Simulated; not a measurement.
# Racah parameters and Slater integrals of the screened Cu d interaction in cubic NaCuCl₃

Programs that add a local interaction to a band calculation often ask for only two numbers, U and J, and build the whole interaction matrix of the d shell as if the ion were a free atom. Constrained RPA gives the matrix elements one by one, so the shortcut can be tested. The test is made here for Cu in a model crystal, NaCuCl₃ as an ideal cubic perovskite. Cu²⁺ is a d⁹ ion and would tend to distort its octahedron; the cubic cell excludes this.

## From the interaction to three radial integrals

For real orbitals $a,b$ and an interaction $W$, define

$$(ab|cd)=\iint a(\mathbf r)\,b(\mathbf r)\,W(\mathbf r,\mathbf r')\,c(\mathbf r')\,d(\mathbf r')\,d^3r\,d^3r',$$

with the direct element $U_{a,b}=(aa|bb)$ and the exchange element $J_{a,b}=(ab|ab)$.

Two approximations enter. First, all five orbitals are pure d functions with one radial function, $R(r)\,s_a(\hat r)/\sqrt{4\pi}$. Second, $W$ depends only on $r$, $r'$ and the angle $\gamma$ between the two directions, so that $W=\sum_k w_k(r,r')P_k(\cos\gamma)$. For the bare interaction $w_k\propto r_<^k/r_>^{k+1}$. Screening may change $w_k$ without harm to what follows, provided it singles out no direction.

The addition theorem separates the angles. With $\langle\cdot\rangle$ the average over the sphere and $n_k$ the mean square of the part of $s_as_b$ with angular momentum $k$,

$$J_{a,b}=\sum_k\frac{n_k}{2k+1}F^k,\qquad F^k=\iint R^2(r)R^2(r')\,w_k\,r^2r'^2\,dr\,dr'.$$

A product of two d functions has even parity and $k\le4$, which leaves $F^0$, $F^2$ and $F^4$.

## The angular sums

On the unit sphere the normalised functions are $s_{xy}=\sqrt{15}\,xy$ and its partners, $s_{x^2-y^2}=\tfrac{\sqrt{15}}2(x^2-y^2)$ and $s_{z^2}=\tfrac{\sqrt5}2(3z^2-1)$. For $a\ne b$, orthogonality gives $n_0=0$. Then $n_2=\sum_c\langle s_as_bs_c\rangle^2$ and $n_2+n_4=\langle s_a^2s_b^2\rangle$. The averages needed follow from

$$\langle x^{2p}y^{2q}z^{2t}\rangle=\frac{(2p-1)!!\,(2q-1)!!\,(2t-1)!!}{(2p+2q+2t+1)!!}.$$

For each of the three pairs below $\langle s_a^2s_b^2\rangle=5/7$, and only the division between $k=2$ and $k=4$ differs:

- $(x^2-y^2,xy)$: the product is a pure $k=4$ harmonic, so $n_2=0$ and $n_4=5/7$.
- $(z^2,xy)$: $\langle s_{z^2}s_{xy}^2\rangle=-2\sqrt5/7$, so $n_2=20/49$ and $n_4=15/49$.
- $(xy,xz)$: $\langle s_{xy}s_{xz}s_{yz}\rangle=\sqrt{15}/7$, so $n_2=15/49$ and $n_4=20/49$.

With Racah's combinations

$$A=F^0-\frac{F^4}{9},\qquad B=\frac{F^2}{49}-\frac{5F^4}{441},\qquad C=\frac{35F^4}{441},$$

these become

$$J_{x^2-y^2,xy}=C,\qquad J_{z^2,xy}=4B+C,\qquad J_{xy,xz}=3B+C.$$

A rotation by 45° about $z$ turns $xy$ into $x^2-y^2$, hence $J_{z^2,x^2-y^2}=4B+C$ as well.

The remaining pairs need only cubic symmetry. Referred to the $y$ axis,

$$s_{z^2}=-\tfrac12s_{y^2}+\tfrac{\sqrt3}2s_{z^2-x^2},\qquad s_{x^2-y^2}=-\tfrac{\sqrt3}2s_{y^2}-\tfrac12s_{z^2-x^2}.$$

In the exchange with $xz$ the cross terms vanish, because they change sign when $x$ and $z$ are interchanged. Therefore

$$J_{z^2,xz}=\tfrac14(4B+C)+\tfrac34C=B+C,\qquad J_{x^2-y^2,xz}=\tfrac34(4B+C)+\tfrac14C=3B+C.$$

The four distinct exchange elements between e$_g$ and t$_{2g}$ thus rest on two numbers in any cubic crystal. They cannot test sphericity; the elements inside each set can.

## Direct elements and the average exchange

For $xy$ with itself, $n_0=1$, $n_2=20/49$ and $\langle s_{xy}^4\rangle=15/7$, so $n_4=36/49$ and

$$U_{xy,xy}=F^0+\frac{4F^2}{49}+\frac{36F^4}{441}=A+4B+3C.$$

Every real d function is a form $\hat r^{T}Q\hat r$ with a symmetric, traceless matrix $Q$. Its self-interaction is a rotational invariant of fourth order in $Q$. For such $3\times3$ matrices $\mathrm{tr}\,Q^4=\tfrac12(\mathrm{tr}\,Q^2)^2$, so the only such invariant is $(\mathrm{tr}\,Q^2)^2$, which normalisation fixes. All real d functions therefore have the same self-interaction $U$. Applying this to $a\cos\theta+b\sin\theta$ and comparing the terms in $\cos^2\theta\sin^2\theta$ gives $2U_{a,b}+4J_{a,b}=2U$, or

$$U_{a,b}=U-2J_{a,b}.$$

The mean of $J_{a,b}$ over the ten pairs is $\tfrac52B+C$. The Slater-averaged Hund coupling is 7/5 of it:

$$J_S=\frac{F^2+F^4}{14}=\frac72B+\frac75C.$$

## Numbers for copper

The orbital model contains both Cu d and anion p functions. The input elements come from constrained RPA on a non-magnetic PBE calculation and belong to this choice of orbitals and energy window.

| quantity | symbol | value | unit | origin |
| --- | --- | --- | --- | --- |
| exchange element between x²−y² and xy | $J_{x^2-y^2,xy}$ | 0.521 | eV | computed [1] |
| exchange element between z² and xy | $J_{z^2,xy}$ | 0.964 | eV | computed [1] |
| direct element within one t₂g orbital | $U_{xy,xy}$ | 9.136 | eV | computed [1] |
| bare direct element within a t₂g orbital, a measure of its compactness | $V_{xy,xy}$ | 27.34 | eV | computed [1] |
| the same within an e_g orbital | $V_{z^2,z^2}$ | 27.66 | eV | computed [1] |

[1] Computed: unnamed code, constrained RPA on PBE, plane waves, PAW.

The two exchange elements give

$$C=J_{x^2-y^2,xy}=0.521\ \text{eV},$$

$$B=\frac{J_{z^2,xy}-J_{x^2-y^2,xy}}4=\frac{0.964-0.521}{4}=0.111\ \text{eV}.$$

The direct element then fixes

$$A=U_{xy,xy}-4B-3C=9.136-4\times0.111-3\times0.521=7.129\ \text{eV}.$$

Inverting Racah's combinations gives the Slater integrals:

$$F^4=\frac{441C}{35}=\frac{441\times0.521}{35}=6.56\ \text{eV},$$

$$F^2=49B+7C=49\times0.111+7\times0.521=9.09\ \text{eV},$$

$$F^0=A+\frac{F^4}{9}=7.129+\frac{6.56}{9}=7.86\ \text{eV},$$

$$\frac{F^4}{F^2}=\frac{6.56}{9.09}=0.722.$$

The predicted exchange elements inside the two sets are

$$J_{xy,xz}=3B+C=3\times0.111+0.521=0.854\ \text{eV},$$

$$J_{z^2,x^2-y^2}=4B+C=4\times0.111+0.521=0.965\ \text{eV}.$$

The second should equal the input $J_{z^2,xy}$; the difference in the last digit is the rounding of $B$. The first is also Kanamori's $J$ of the t$_{2g}$ shell.

For the direct elements,

$$U_{xy,xz}=U_{xy,xy}-2J_{xy,xz}=9.136-2\times0.854=7.428\ \text{eV},$$

$$U_{z^2,z^2}=A+4B+3C=7.129+4\times0.111+3\times0.521=9.136\ \text{eV}.$$

The last line returns the t$_{2g}$ input, as it must: its content is that both kinds of orbital have the same $U$. Finally,

$$J_S=\frac{F^2+F^4}{14}=\frac{9.09+6.56}{14}=1.12\ \text{eV}.$$

| step | symbol | value | unit |
| --- | --- | --- | --- |
| Racah C | $C$ | 0.521 | eV |
| Racah B | $B$ | 0.111 | eV |
| Racah A | $A$ | 7.129 | eV |
| Slater integral F⁴ | $F^4$ | 6.56 | eV |
| Slater integral F² | $F^2$ | 9.09 | eV |
| Slater integral F⁰ | $F^0$ | 7.86 | eV |
| ratio F⁴/F² | $F^4/F^2$ | 0.722 | – |
| predicted exchange between two t₂g orbitals | $J_{xy,xz}$ | 0.854 | eV |
| predicted exchange between the two e_g orbitals | $J_{z^2,x^2-y^2}$ | 0.965 | eV |
| predicted direct element between two t₂g orbitals | $U'_{xy,xz}$ | 7.428 | eV |
| predicted direct element within an e_g orbital | $U_{z^2,z^2}$ | 9.136 | eV |
| Slater-averaged Hund coupling | $J_S$ | 1.12 | eV |

## How spherical is the shell?

The references are further elements computed at the same level, so the comparison tests the pattern of the matrix and not its absolute size.

| quantity | model | reference value | unit | model less reference |
| --- | --- | --- | --- | --- |
| exchange between t₂g orbitals | 0.854 | 0.841 (a) | eV | +0.013 (+1.5 %) |
| exchange between e_g orbitals | 0.965 | 0.973 (a) | eV | −0.0080 (−0.8 %) |
| direct element between t₂g orbitals | 7.428 | 7.458 (a) | eV | −0.030 (−0.4 %) |
| direct element within an e_g orbital | 9.136 | 9.272 (a) | eV | −0.14 (−1.5 %) |

(a) Full calculation, as in [1].

The spherical relations hold to 1.5 % or better for these four elements. The misses exceed the rounding and have a pattern: the full calculation gives larger elements than predicted within e$_g$, and a smaller exchange within t$_{2g}$.

The bare elements show one cause. The bare interaction is exactly spherical, yet $V_{z^2,z^2}$ exceeds $V_{xy,xy}$ by 0.32 eV, or 1.2 %. The orbitals therefore do not share one radial function and pure d angular parts. By this measure the e$_g$ orbitals are the more compact, although they point at the anions and might be expected to spread. A likely reason is that the anion p states have orbitals of their own, so the d functions need not carry them. Screening reduces both direct elements to about one third. Reduced in the same proportion, the bare difference would give about 0.11 eV of the 0.14 eV miss in the screened e$_g$ element, so most of that miss is inherited from the orbitals.

The same difference gives the right signs for exchange. Write the radial functions as $R\pm\delta$ for e$_g$ and t$_{2g}$. To first order the mixed product is $R^2$, while the products within the sets are $R^2\pm2R\delta$. The mixed elements used as input therefore lie midway, and the predictions should fall below the e$_g$ value and above the t$_{2g}$ value, as they do. If the difference were a plain change of scale, $r\to\lambda r$, each bare $F^k$ would vary as $1/\lambda$, and 1.2 % between the sets would give about 0.6 % on either side. That covers most of the e$_g$ miss but less than half of the t$_{2g}$ one. In the full calculation the bare direct elements, read with $U_{a,b}=U-2J_{a,b}$, already imply a t$_{2g}$ exchange miss of about 1 %, so most of it comes from the shapes of the orbitals and only a small part from screening that depends on direction in the crystal.

The direct element between t$_{2g}$ orbitals adds little new error. Twice the exchange miss accounts for 0.026 eV of its 0.030 eV, so $U_{a,b}=U-2J_{a,b}$ holds within the t$_{2g}$ shell to about 0.004 eV.

The Slater integrals are less secure than the matrix elements. Had $B$ and $C$ been taken from the two exchange elements inside the sets, $B$ would be $0.973-0.841$, or about 0.13 eV, and $C$ would be lower by about 0.08 eV. Through $F^4\propto C$ and $F^2=49B+7C$, the ratio $F^4/F^2$ would then drop to roughly 0.6, while $J_S$ would fall by only about 3 %. The ratio of 0.722 alone therefore does not establish a departure from the customary atomic value of roughly 0.63.

The shortcut with only $U$ and $J$ fixes that ratio in advance. With 0.63 and the same $J_S$, $F^4$ would be about 6.0 eV and $C=35F^4/441$ about 0.48 eV, some 8 % below the computed exchange element of 0.521 eV. For this Cu shell the spherical form is thus a good approximation, and two numbers give a usable matrix, but they make the smallest exchange element noticeably too small. With three numbers that element is an input and is reproduced by construction.

Measured cost of this study's runs, whether or not they are used above (PBE, NaCuCl3, 5 atoms, cutoff 420 eV), all on 4 threads of Intel Xeon Platinum 8375C at 2.90GHz (Ice Lake), shared host:

| run | k-mesh | screening k-mesh | wall time |
| --- | --- | --- | --- |
| cell relaxation | 4×4×4 | – | 4.2 s |
| SCF and constrained RPA | 6×6×6 | 4×4×4 | 3.7 min |
